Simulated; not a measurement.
Computed results, one entry a study.

```
! title: Lattice dynamics of SnSe2 monolayer (2H)
! method: DFT PBE, scalar-relativistic, plane waves, PAW; PAW set soft_1
! program: unnamed code
! settings of one run: cutoff 420 eV, 12×12×1 k-mesh, 3×3×1 q-mesh, Gaussian occupations, smearing width 0.1 eV, PAW set soft 1
! cost: 5 runs, 10 min in all on 4 threads of Arm Neoverse V1, shared host (the runs of this entry)
! notes: Values taken over the cell’s volume include its vacuum. The program’s warnings: eigensolver not converged, phonon interpolation lacks dipole term and symmetry narrowed by fft grid. With no gap, or one that is small against the smearing, the frequencies hang on the k mesh and the smearing, most of all near Kohn anomalies. In a sheet or slab the interpolated bending branch near Γ is rough, since the rotational sum rule isn’t imposed. A semilocal functional can close a gap that the real compound would have, so the metallic treatment may be an artefact of the level. Spin-orbit coupling is left out, which can matter for the heavy elements here. A phonon run warned that its eigensolver left some bands unconverged in a pass. [rest of the remark cut]
! space group after relaxation (within 0.01 Å): P-6m2
! area per atom: 4.16 Å²
! gap on the k-mesh: 0.0247 eV
! highest optical mode at the zone centre (no LO-TO term): 230 cm⁻¹
! lowest optical zone-centre mode: -85.3 cm⁻¹
! lowest mode on the q mesh (acoustic modes at Γ apart): -85.3 cm⁻¹
! highest frequency on the path or at a solved wavevector: 230 cm⁻¹
! imaginary modes on the 3×3×1 q mesh: yes
CELL_PARAMETERS angstrom
3.79419 0.00000 0.00000
-1.89710 3.28587 0.00000
0.00000 0.00000 30.46000
ATOMIC_POSITIONS crystal
Sn 0.33333 0.66667 0.32830
Se 0.66667 0.33333 0.38495
Se 0.66667 0.33333 0.27165
```

[Logs are printed without paths, hosts, clocks, repeated set-up lines and the standing remarks that a program may print on its own settings, such as how far it seeks lower states.]

[Hosts, paths, dates, database ids (printed as entryN), source tags and the programs' standing remarks are cut or masked in the printed files.]
